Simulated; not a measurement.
**Simulated STM of Pb(210)**

What would an STM show on Pb(210) at several biases?

Program: an electronic-structure code. Level of theory: plane-wave DFT, PBE-D3(BJ), built-in PAW, in the first sound run; inputs show where later runs differ. Results are calculated unless marked as measured.

### Step 1. Set-up

The cell holds 9 atoms: 9 Pb. Cell: a = 4.950 Å, b = 6.062 Å, c = 25.855 Å, α = 90.0°, β = 90.0°, γ = 114.1°. Vacuum lies along c.

### Step 2. Relaxing the slab

The structure is relaxed first, because levels and dipoles at a surface follow the positions of the outer atoms.

The input, input.yaml:

```yaml
crystal:
  lattice:
    - [4.95, 0.0, 0.0]
    - [-2.475, 5.53426824, 0.0]
    - [0.0, 0.0, 25.8548291909]
  atoms:
    - { symbol: Pb, position: [0.1, 0.2, 0.3287586987] }
    - { symbol: Pb, position: [0.8, 0.6, 0.371569024] }
    - { symbol: Pb, position: [0.5, 0.0, 0.4143793494] }
    - { symbol: Pb, position: [0.2, 0.4, 0.4571896747] }
    - { symbol: Pb, position: [0.9, 0.8, 0.5] }
    - { symbol: Pb, position: [0.6, 0.2, 0.5428103253] }
    - { symbol: Pb, position: [0.3, 0.6, 0.5856206506] }
    - { symbol: Pb, position: [0.0, 0.0, 0.628430976] }
    - { symbol: Pb, position: [0.7, 0.4, 0.6712413013] }
kpoints:
  mp_grid: { grid: [6, 5, 1] }
hamiltonian:
  xc: pbe
  dispersion: d3bj
scf:
  occupations: { method: fermi_dirac, width: 0.1 }
  convergence: { dr2_threshold: 1.0e-08 }
efield:
  axis: 3
  dipole_correction: true
  ramp_position: 0.97
  ramp_width: 0.06
relax:
  f_tol: 0.015
  max_steps: 90
  constraints: [{ sites: [0, 1, 2] }]
output:
  write_potential: true
  write_density: true
  volumetric_format: npy
```

Run with:

```sh
dft run input.yaml --threads 4 --pin off --max-ram 6144MiB --backend cpu --events-out ev --progress --plain --runs-dir out
```

Numbers of over 12 decimals in the logs are rounded to 6 here.

The log of the run:

```text
Warning: crystal.symmetry: narrowed to the stabiliser of the k-point mesh — unitary ops 2 → 1; excluded 1 operation that carries a point of the 6×5×1 mesh (shift [0, 0, 0]) off the mesh (the run samples exactly the mesh kpoints.mp_grid names, as under crystal.symmetry.detect: false, and its converged state has the mesh's symmetry, not the crystal's; ε∞, the Born charges and the force constants of a linear response (`dielectric:` by the response, `phonons.method: dfpt`) are averaged over those of the crystal's operations that the state keeps within a tolerance, where `mesh_tensors`, `unaveraged_element` or `gamma_mean_max_change_ev_ang2` stands beside them; [rest of the remark cut]
Engine: dft, aarch64-unknown-linux-gnu
Pseudopotentials: kind: paw
Pseudopotential: Pb, paw, valence charge 14, recommended cutoff 420 eV (normal), Pb.paw
Functional definition: PBE
  parameter kappa = 0.804
  parameter beta = 0.066725
  exchange = pbe_x(kappa = kappa, mu = beta*pi^2/3)
  correlation = pbe_c(beta = beta)
Crystal: 9 atoms, lattice volume = 708.283 Å³
Basis set: ecut = 420 eV, 13821 PW (Γ), exchange–correlation on 72×90×360 points (8 copies of the dense FFT grid, shifted against one another)
Bands: 76, of which v1, the nominal top of the filled ones, is band 63 counted from 1 (62 counted from 0)
Symmetry: 1 space group operations
k-points: 16 of 30 (time reversal used)
Non-local potential: Pb, projectors of the file, l = 0: 2, l = 1: 2, l = 2: 2, l = 3: 2
PAW form: soft (Blöchl's): semilocal exchange-correlation on the pseudo side does not see the compensation charge
PAW one-centre angular grid: Pb, 590 points (default); XC on 64 Gauss nodes
Initial density: superposition of atomic densities (neutral atoms: chi_scale 0, normalization atom), corrected by the library's trained network
Initial wavefunctions: pseudopotential atomic-orbital guess
Functional: x = pbe(κ = 0.804, μ = 0.219515), c = pbe(β = 0.066725)
SCF iter   1: F=—  HF=-107159.193054 eV  |F-HF|=—  |Δ(HF+E_count)|=         —  Δρ=8.84e-4  dr2=4.64e-2  ethr=1.77e-3  p=0.000 e·Å  D=1.51e-14 V/Å  ΔV_dip=-0.00 eV  dr2_dipole=7.72e-9  V_vac-E_F(+/−)=3.58/3.58 eV  ⟨swp⟩=8.9  Hψ=5149  notcnv=0  defer=2
efield: sawtooth ramp at fractional position 0.9700 (set: `efield.ramp_position`, or a place that a band, a saddle search or an elastic batch's reference lends), width 0.0600; the density the first Hamiltonian is built on has a dipole p = 0.000 e·Å; the dipole correction subtracts the counter field D = 1.51e-14 V/Å, which shifts the + side's vacuum level by -0.00 eV against the − side's; the planar-averaged density in the ramp window peaks in size at 1.0e-5 e/Å³
preconditioner: auto → LDOS  [metal: Δε(μ)=0.035 eV  Ē_g=15.566 eV  σ=0.100 eV  W_gap=0.09  n_scr=98 (ndim 8)  ℏωp=15.7 eV  f_vac=0.547  D(μ)=5.38/eV (n_scr^D=14)  β→1.0]
SCF iter   2: F=—  HF=-107159.195062 eV  |F-HF|=—  |Δ(HF+E_count)|=   2.01e-3  Δρ=4.38e-4  dr2=3.98e-3  ethr=3.69e-5  p=-0.000 e·Å  D=-7.16e-6 V/Å  ΔV_dip=0.00 eV  dr2_dipole=1.11e-8  V_vac-E_F(+/−)=3.69/3.69 eV  ⟨swp⟩=3.1  Hψ=2713  notcnv=0  defer=6
SCF iter   3: F=—  HF=-107159.194988 eV  |F-HF|=—  |Δ(HF+E_count)|=   7.43e-5  Δρ=2.23e-4  dr2=5.88e-4  ethr=3.16e-6  p=-0.000 e·Å  D=-1.53e-6 V/Å  ΔV_dip=0.00 eV  dr2_dipole=8.60e-10  V_vac-E_F(+/−)=3.69/3.69 eV  ⟨swp⟩=2.1  Hψ=2218  notcnv=0  defer=6
SCF iter   4: F=—  HF=-107159.194840 eV  |F-HF|=—  |Δ(HF+E_count)|=   1.48e-4  Δρ=3.53e-5  dr2=1.38e-5  ethr=4.67e-7  p=-0.000 e·Å  D=-1.38e-6 V/Å  ΔV_dip=0.00 eV  dr2_dipole=3.66e-11  V_vac-E_F(+/−)=3.69/3.69 eV  ⟨swp⟩=2.0  Hψ=2189  notcnv=0  defer=6
SCF iter   5: F=—  HF=-107159.194834 eV  |F-HF|=—  |Δ(HF+E_count)|=   5.85e-6  Δρ=1.38e-5  dr2=2.20e-6  ethr=1.09e-8  p=-0.000 e·Å  D=-1.61e-7 V/Å  ΔV_dip=0.00 eV  dr2_dipole=1.37e-12  V_vac-E_F(+/−)=3.70/3.70 eV  ⟨swp⟩=2.0  Hψ=2259  notcnv=0  defer=6
SCF iter   6: F=—  HF=-107159.194832 eV  |F-HF|=—  |Δ(HF+E_count)|=   2.20e-6  Δρ=3.34e-6  dr2=1.17e-7  ethr=1.75e-9  p=-0.000 e·Å  D=-7.91e-8 V/Å  ΔV_dip=0.00 eV  dr2_dipole=5.16e-15  V_vac-E_F(+/−)=3.70/3.70 eV  ⟨swp⟩=2.0  Hψ=2231  notcnv=0  defer=6
SCF iter   7: F=-107159.194832 eV  HF=-107159.194832 eV  |F-HF|=6.97e-9  |Δ(HF+E_count)|=   6.52e-8  Δρ=8.30e-7  dr2=7.85e-9  ethr=7.94e-12  p=-0.000 e·Å  D=-9.22e-9 V/Å  ΔV_dip=0.00 eV  dr2_dipole=1.19e-13  V_vac-E_F(+/−)=3.70/3.70 eV  ⟨swp⟩=11.0  Hψ=9209  notcnv=0
SCF 1 converged in 7 iterations: F = -107159.194832 eV  dr2 = 7.85e-9
  greatest PAW one-centre occupation: 0.979 electrons in one spin orbital (limit 2), on the Pb atom at site 0 (counted from 0), in its partial waves of l = 2
relax step   1: F+E_penalty+E_count = -107159.19483175 eV  Δ(F+E_penalty+E_count) = +0.000e0 eV  max|allowed force component| = 4.727e-1 eV/Å  Δτ_max = 0.0000 Å  (7 SCF iters, accepted)
Initial density: handed on by an earlier stage of this run
Initial wavefunctions: those handed on with the density
iter 1 solved again at ethr=9.61e-6 eV; its pass at ethr=3.10e-3 eV (dr2=1.21e-2 eV) is discarded
SCF iter   1: F=—  HF=-107159.249450 eV  |F-HF|=—  |Δ(HF+E_count)|=         —  Δρ=8.07e-4  dr2=1.24e-2  ethr=9.61e-6  p=-0.000 e·Å  D=-2.21e-8 V/Å  ΔV_dip=0.00 eV  dr2_dipole=2.37e-3  V_vac-E_F(+/−)=3.71/3.71 eV  ⟨swp⟩=2.0  Hψ=4166  notcnv=0  defer=7
efield: sawtooth ramp at fractional position 0.9700 (set: `efield.ramp_position`, or a place that a band, a saddle search or an elastic batch's reference lends), width 0.0600; the density the first Hamiltonian is built on has a dipole p = -0.000 e·Å; the dipole correction subtracts the counter field D = -2.21e-8 V/Å, which shifts the + side's vacuum level by +0.00 eV against the − side's; the planar-averaged density in the ramp window peaks in size at 2.6e-7 e/Å³
preconditioner: auto → LDOS  [metal: Δε(μ)=0.049 eV  Ē_g=15.598 eV  σ=0.100 eV  W_gap=0.12  n_scr=98 (ndim 8)  ℏωp=15.7 eV  f_vac=0.551  D(μ)=5.50/eV (n_scr^D=14)  β→1.0]
SCF iter   2: F=—  HF=-107159.248201 eV  |F-HF|=—  |Δ(HF+E_count)|=   1.25e-3  Δρ=2.43e-4  dr2=7.67e-4  ethr=9.61e-6  p=-0.006 e·Å  D=-1.59e-3 V/Å  ΔV_dip=0.04 eV  dr2_dipole=1.43e-4  V_vac-E_F(+/−)=3.76/3.72 eV  ⟨swp⟩=2.6  Hψ=1893  notcnv=0  defer=7
SCF iter   3: F=—  HF=-107159.248208 eV  |F-HF|=—  |Δ(HF+E_count)|=   7.09e-6  Δρ=1.33e-4  dr2=1.69e-4  ethr=6.08e-7  p=-0.006 e·Å  D=-1.53e-3 V/Å  ΔV_dip=0.04 eV  dr2_dipole=5.56e-10  V_vac-E_F(+/−)=3.76/3.72 eV  ⟨swp⟩=2.0  Hψ=2236  notcnv=0  defer=7
[...]
preconditioner: auto → LDOS  [metal: Δε(μ)=0.045 eV  Ē_g=15.591 eV  σ=0.100 eV  W_gap=0.11  n_scr=98 (ndim 8)  ℏωp=15.7 eV  f_vac=0.551  D(μ)=5.48/eV (n_scr^D=14)  β→1.0]
SCF iter   2: F=—  HF=-107159.251982 eV  |F-HF|=—  |Δ(HF+E_count)|=   6.60e-5  Δρ=8.10e-5  dr2=6.86e-5  ethr=8.00e-7  p=-0.004 e·Å  D=-1.08e-3 V/Å  ΔV_dip=0.03 eV  dr2_dipole=2.13e-6  V_vac-E_F(+/−)=3.75/3.72 eV  ⟨swp⟩=3.0  Hψ=2466  notcnv=0  defer=8
SCF iter   3: F=—  HF=-107159.251973 eV  |F-HF|=—  |Δ(HF+E_count)|=   8.61e-6  Δρ=4.90e-5  dr2=2.33e-5  ethr=5.45e-8  p=-0.004 e·Å  D=-1.07e-3 V/Å  ΔV_dip=0.03 eV  dr2_dipole=4.28e-7  V_vac-E_F(+/−)=3.75/3.72 eV  ⟨swp⟩=2.0  Hψ=2250  notcnv=0  defer=8
SCF iter   4: F=—  HF=-107159.251967 eV  |F-HF|=—  |Δ(HF+E_count)|=   6.29e-6  Δρ=7.80e-6  dr2=6.54e-7  ethr=1.85e-8  p=-0.004 e·Å  D=-1.08e-3 V/Å  ΔV_dip=0.03 eV  dr2_dipole=5.75e-8  V_vac-E_F(+/−)=3.75/3.72 eV  ⟨swp⟩=2.0  Hψ=2237  notcnv=0  defer=8
SCF iter   5: F=—  HF=-107159.251969 eV  |F-HF|=—  |Δ(HF+E_count)|=   2.20e-6  Δρ=3.37e-6  dr2=1.17e-7  ethr=5.19e-10  p=-0.004 e·Å  D=-1.08e-3 V/Å  ΔV_dip=0.03 eV  dr2_dipole=5.97e-9  V_vac-E_F(+/−)=3.75/3.72 eV  ⟨swp⟩=2.1  Hψ=2144  notcnv=0  defer=8
SCF iter   6: F=-107159.251969 eV  HF=-107159.251969 eV  |F-HF|=6.82e-9  |Δ(HF+E_count)|=   8.00e-9  Δρ=6.32e-7  dr2=4.64e-9  ethr=7.94e-12  p=-0.004 e·Å  D=-1.08e-3 V/Å  ΔV_dip=0.03 eV  dr2_dipole=6.13e-10  V_vac-E_F(+/−)=3.75/3.72 eV  ⟨swp⟩=8.4  Hψ=9296  notcnv=0
SCF 3 converged in 6 iterations: F = -107159.251969 eV  dr2 = 4.64e-9
relax step   3: F+E_penalty+E_count = -107159.25196881 eV  Δ(F+E_penalty+E_count) = -3.809e-3 eV  max|allowed force component| = 4.126e-2 eV/Å  Δτ_max = 0.0316 Å  (6 SCF iters, accepted)
[...]
relax step   4: F+E_penalty+E_count = -107159.25289390 eV  Δ(F+E_penalty+E_count) = -9.251e-4 eV  max|allowed force component| = 1.545e-2 eV/Å  Δτ_max = 0.0650 Å  (7 SCF iters, accepted)
SCF iter   1: F=—  HF=-107159.253166 eV  |F-HF|=—  |Δ(HF+E_count)|=         —  Δρ=1.19e-4  dr2=1.16e-4  ethr=2.38e-6  p=-0.003 e·Å  D=-7.69e-4 V/Å  ΔV_dip=0.02 eV  dr2_dipole=2.14e-6  V_vac-E_F(+/−)=3.75/3.73 eV  ⟨swp⟩=4.1  Hψ=3107  notcnv=0  defer=8
efield: sawtooth ramp at fractional position 0.9700 (set: `efield.ramp_position`, or a place that a band, a saddle search or an elastic batch's reference lends), width 0.0600; the density the first Hamiltonian is built on has a dipole p = -0.003 e·Å; the dipole correction subtracts the counter field D = -7.69e-4 V/Å, which shifts the + side's vacuum level by +0.02 eV against the − side's; the planar-averaged density in the ramp window peaks in size at 1.7e-7 e/Å³
preconditioner: auto → LDOS  [metal: Δε(μ)=0.033 eV  Ē_g=15.593 eV  σ=0.100 eV  W_gap=0.08  n_scr=98 (ndim 8)  ℏωp=15.7 eV  f_vac=0.551  D(μ)=5.44/eV (n_scr^D=14)  β→1.0]
SCF iter   2: F=—  HF=-107159.253154 eV  |F-HF|=—  |Δ(HF+E_count)|=   1.20e-5  Δρ=5.21e-5  dr2=2.83e-5  ethr=9.22e-8  p=-0.003 e·Å  D=-8.67e-4 V/Å  ΔV_dip=0.02 eV  dr2_dipole=9.94e-8  V_vac-E_F(+/−)=3.75/3.73 eV  ⟨swp⟩=2.1  Hψ=2426  notcnv=0  defer=8
SCF iter   3: F=—  HF=-107159.253149 eV  |F-HF|=—  |Δ(HF+E_count)|=   5.03e-6  Δρ=2.31e-5  dr2=5.19e-6  ethr=2.25e-8  p=-0.003 e·Å  D=-8.71e-4 V/Å  ΔV_dip=0.02 eV  dr2_dipole=7.86e-8  V_vac-E_F(+/−)=3.75/3.73 eV  ⟨swp⟩=2.0  Hψ=2249  notcnv=0  defer=8
SCF iter   4: F=—  HF=-107159.253143 eV  |F-HF|=—  |Δ(HF+E_count)|=   6.75e-6  Δρ=6.40e-6  dr2=3.89e-7  ethr=4.12e-9  p=-0.003 e·Å  D=-8.72e-4 V/Å  ΔV_dip=0.02 eV  dr2_dipole=1.22e-9  V_vac-E_F(+/−)=3.75/3.73 eV  ⟨swp⟩=2.0  Hψ=2231  notcnv=0  defer=8
SCF iter   5: F=—  HF=-107159.253143 eV  |F-HF|=—  |Δ(HF+E_count)|=   1.70e-9  Δρ=1.84e-6  dr2=3.80e-8  ethr=3.08e-10  p=-0.003 e·Å  D=-8.73e-4 V/Å  ΔV_dip=0.02 eV  dr2_dipole=6.09e-10  V_vac-E_F(+/−)=3.75/3.73 eV  ⟨swp⟩=2.1  Hψ=2226  notcnv=0  defer=8
SCF iter   6: F=-107159.253143 eV  HF=-107159.253143 eV  |F-HF|=1.32e-9  |Δ(HF+E_count)|=   1.47e-9  Δρ=3.87e-7  dr2=2.03e-9  ethr=7.94e-12  p=-0.003 e·Å  D=-8.73e-4 V/Å  ΔV_dip=0.02 eV  dr2_dipole=3.68e-10  V_vac-E_F(+/−)=3.75/3.73 eV  ⟨swp⟩=9.8  Hψ=8872  notcnv=0
SCF 5 converged in 6 iterations: F = -107159.253143 eV  dr2 = 2.03e-9
relax step   5: F+E_penalty+E_count = -107159.25314259 eV  Δ(F+E_penalty+E_count) = -2.487e-4 eV  max|allowed force component| = 5.123e-3 eV/Å  Δτ_max = 0.0164 Å  (6 SCF iters, accepted)
NSCF: frozen V_eff on 16 k-points
the band table was solved once a step of the walk had ended and its energy, with any forces and stress, was formed, with the checks that follow a solve (5606 applications of the Hamiltonian). They found nothing against the state; the energy, forces and stress were not computed again (output.eigenvalues in the input reference)
SCF converged after 6 iterations
Free energy (F): -107159.253143 eV
Harris-Foulkes:  -107159.253143 eV  (|F-HF|=1.32e-9)
Internal energy: -107159.076388 eV  (E = F + TS)
E sigma→0 (E₀):  -107159.164765 eV
Entropy (-TS):   -0.176755 eV (-19.639 meV/atom)
Fermi energy:    1.921090 eV
Dipole field:    D = -0.000859 V/Å  (p = -0.003363 e·Å, saw-weighted, corrected)
Work function:   Φ+ = 3.7505 eV   Φ− = 3.7283 eV
Levels:          The Fermi level and band energies are counted from a zero that moves with the ramp; work functions are not
--- Per-component energies (eV) ---
  E_band       = -1461.367447
  E_kinetic    = 2595.375459
  E_local      = -95006.418797  (includes V_loc(G=0)·N_el)
  E_nonlocal   = 3145.766596
  E_hartree    = 46002.186897
  E_xc         = -1982.954800
  E_vxc        = -1186.878021  (∫ρ·V_xc dr)
  E_paw        = -93650.552171  (= ΣΔE_a)
  E_vpaw       = -3013.587054  (= ΣTr[D̂ρ^β])
  E_aug_tail   = 0.000438  (compensation charges beyond the density's cutoff)
  E_efield     = 0.000001  (sawtooth field / dipole correction)
  E_vefield    = -0.001923  (∫n·V_field dr)
  E_ewald      = 31740.266486
  E_disp       = -2.746497  (pairwise vdW)
  E_smearing   = -0.176755  (= −TS)
  E_closure    = -0.000000  (closes the sum)
  Σ components = -107159.253143   (vs F -107159.253143, Δ=0.00e0)
--- Forces (eV/Å), atoms counted from 1 ---
  atom   1  Pb    -0.01564844    -0.07377882     0.35116851
  atom   2  Pb     0.01389673    -0.00332007    -0.14643988
  atom   3  Pb     0.00243222     0.07547283    -0.19583552
  atom   4  Pb    -0.00143917    -0.00059453    -0.00373651
  atom   5  Pb    -0.00040007    -0.00041857    -0.00114722
  atom   6  Pb     0.00041280    -0.00127556     0.00032232
  atom   7  Pb     0.00000236     0.00138941    -0.00231427
  atom   8  Pb    -0.00038561    -0.00259458    -0.00173784
  atom   9  Pb     0.00112659     0.00512303    -0.00028202
  max |Σ_I F_I| component: 3.15e-6 eV/Å
--- Band table (eV; the first three rows and the last of 16) ---
  k-point 0: bands = [... 59 lower, 0.6382, 0.8465, 0.9738, 1.2971, 1.5518, 1.7633, 2.4093, 2.8028, ... 9 higher]
  k-point 1: bands = [... 59 lower, 0.7377, 0.8897, 1.3911, 1.8685, 2.1301, 2.3369, 2.3637, 2.7959, ... 9 higher]
  k-point 2: bands = [... 59 lower, 1.1448, 1.7313, 1.8783, 2.3186, 2.6599, 3.1143, 3.3180, 3.4717, ... 9 higher]
  k-point 15: bands = [... 59 lower, 0.4963, 0.7264, 0.9630, 1.6290, 1.8352, 2.5620, 2.7651, 3.1091, ... 9 higher]
--- Relaxed structure (5 steps of the walk, 5 accepted, 0 SCFs on fresh bases) ---
  F+E_penalty+E_count = -107159.25314259 eV   max|allowed force component| = 5.123e-3 eV/Å
  atoms:
    - { symbol: Pb, position: [0.100000, 0.200000, 0.3287586987] }
    - { symbol: Pb, position: [0.800000, 0.600000, 0.371569024] }
    - { symbol: Pb, position: [0.5, 0.0, 0.414379] }
    - { symbol: Pb, position: [0.200725, 0.397590, 0.452932] }
    - { symbol: Pb, position: [0.903705, 0.797910, 0.500184] }
    - { symbol: Pb, position: [0.606123, 0.198391, 0.544522] }
    - { symbol: Pb, position: [0.309499, 0.600257, 0.585651] }
    - { symbol: Pb, position: [0.011755, 0.00645228, 0.628842] }
    - { symbol: Pb, position: [0.718343, 0.413950, 0.666968] }
```

Elapsed: 1.9 min, on 4 threads of Arm Neoverse V1, shared host; peak memory 1.6 GiB; 7.5 min of CPU time.

The steps of the relaxation:

| step | energy less that of the first step (eV) | largest force component (eV/Å) |
| --- | --- | --- |
| 1 | 0.0000 | 0.4727 |
| 2 | -0.0533 | 0.1013 |
| 3 | -0.0571 | 0.0413 |
| 4 | -0.0581 | 0.0154 |
| 5 | -0.0583 | 0.0051 |

The atoms that moved most (Å):

| atom | dx | dy | dz | length |
| --- | --- | --- | --- | --- |
| Pb9 | 0.056 | 0.077 | -0.110 | 0.146 |
| Pb4 | 0.010 | -0.013 | -0.110 | 0.111 |
| Pb6 | 0.034 | -0.009 | 0.044 | 0.057 |
| Pb8 | 0.042 | 0.036 | 0.011 | 0.056 |
| Pb7 | 0.046 | 0.001 | 0.001 | 0.046 |
| Pb5 | 0.024 | -0.012 | 0.005 | 0.027 |

This step gave:

```yaml
energy_at_zero_smearing: -107159.1648 eV
work_function_upper_face: 3.751 eV
work_function_lower_face: 3.728 eV
dipole_along_the_normal: -0.003363 e·Å
step_between_the_vacuum_levels: 0.02222 eV
```

The relaxation took 5 steps and lowered the energy by 0.058 eV; the largest force on the free atoms ends at 0.0051 eV/Å.

The work function of the upper face is 3.75 eV.

(Continued in part 2 of 3.)

[Logs are printed without paths, hosts, clocks, repeated set-up lines and the standing remarks that a program may print on its own settings, such as how far it seeks lower states.]

[Hosts, paths, dates, database ids (printed as entryN), source tags and the programs' standing remarks are cut or masked in the printed files.]
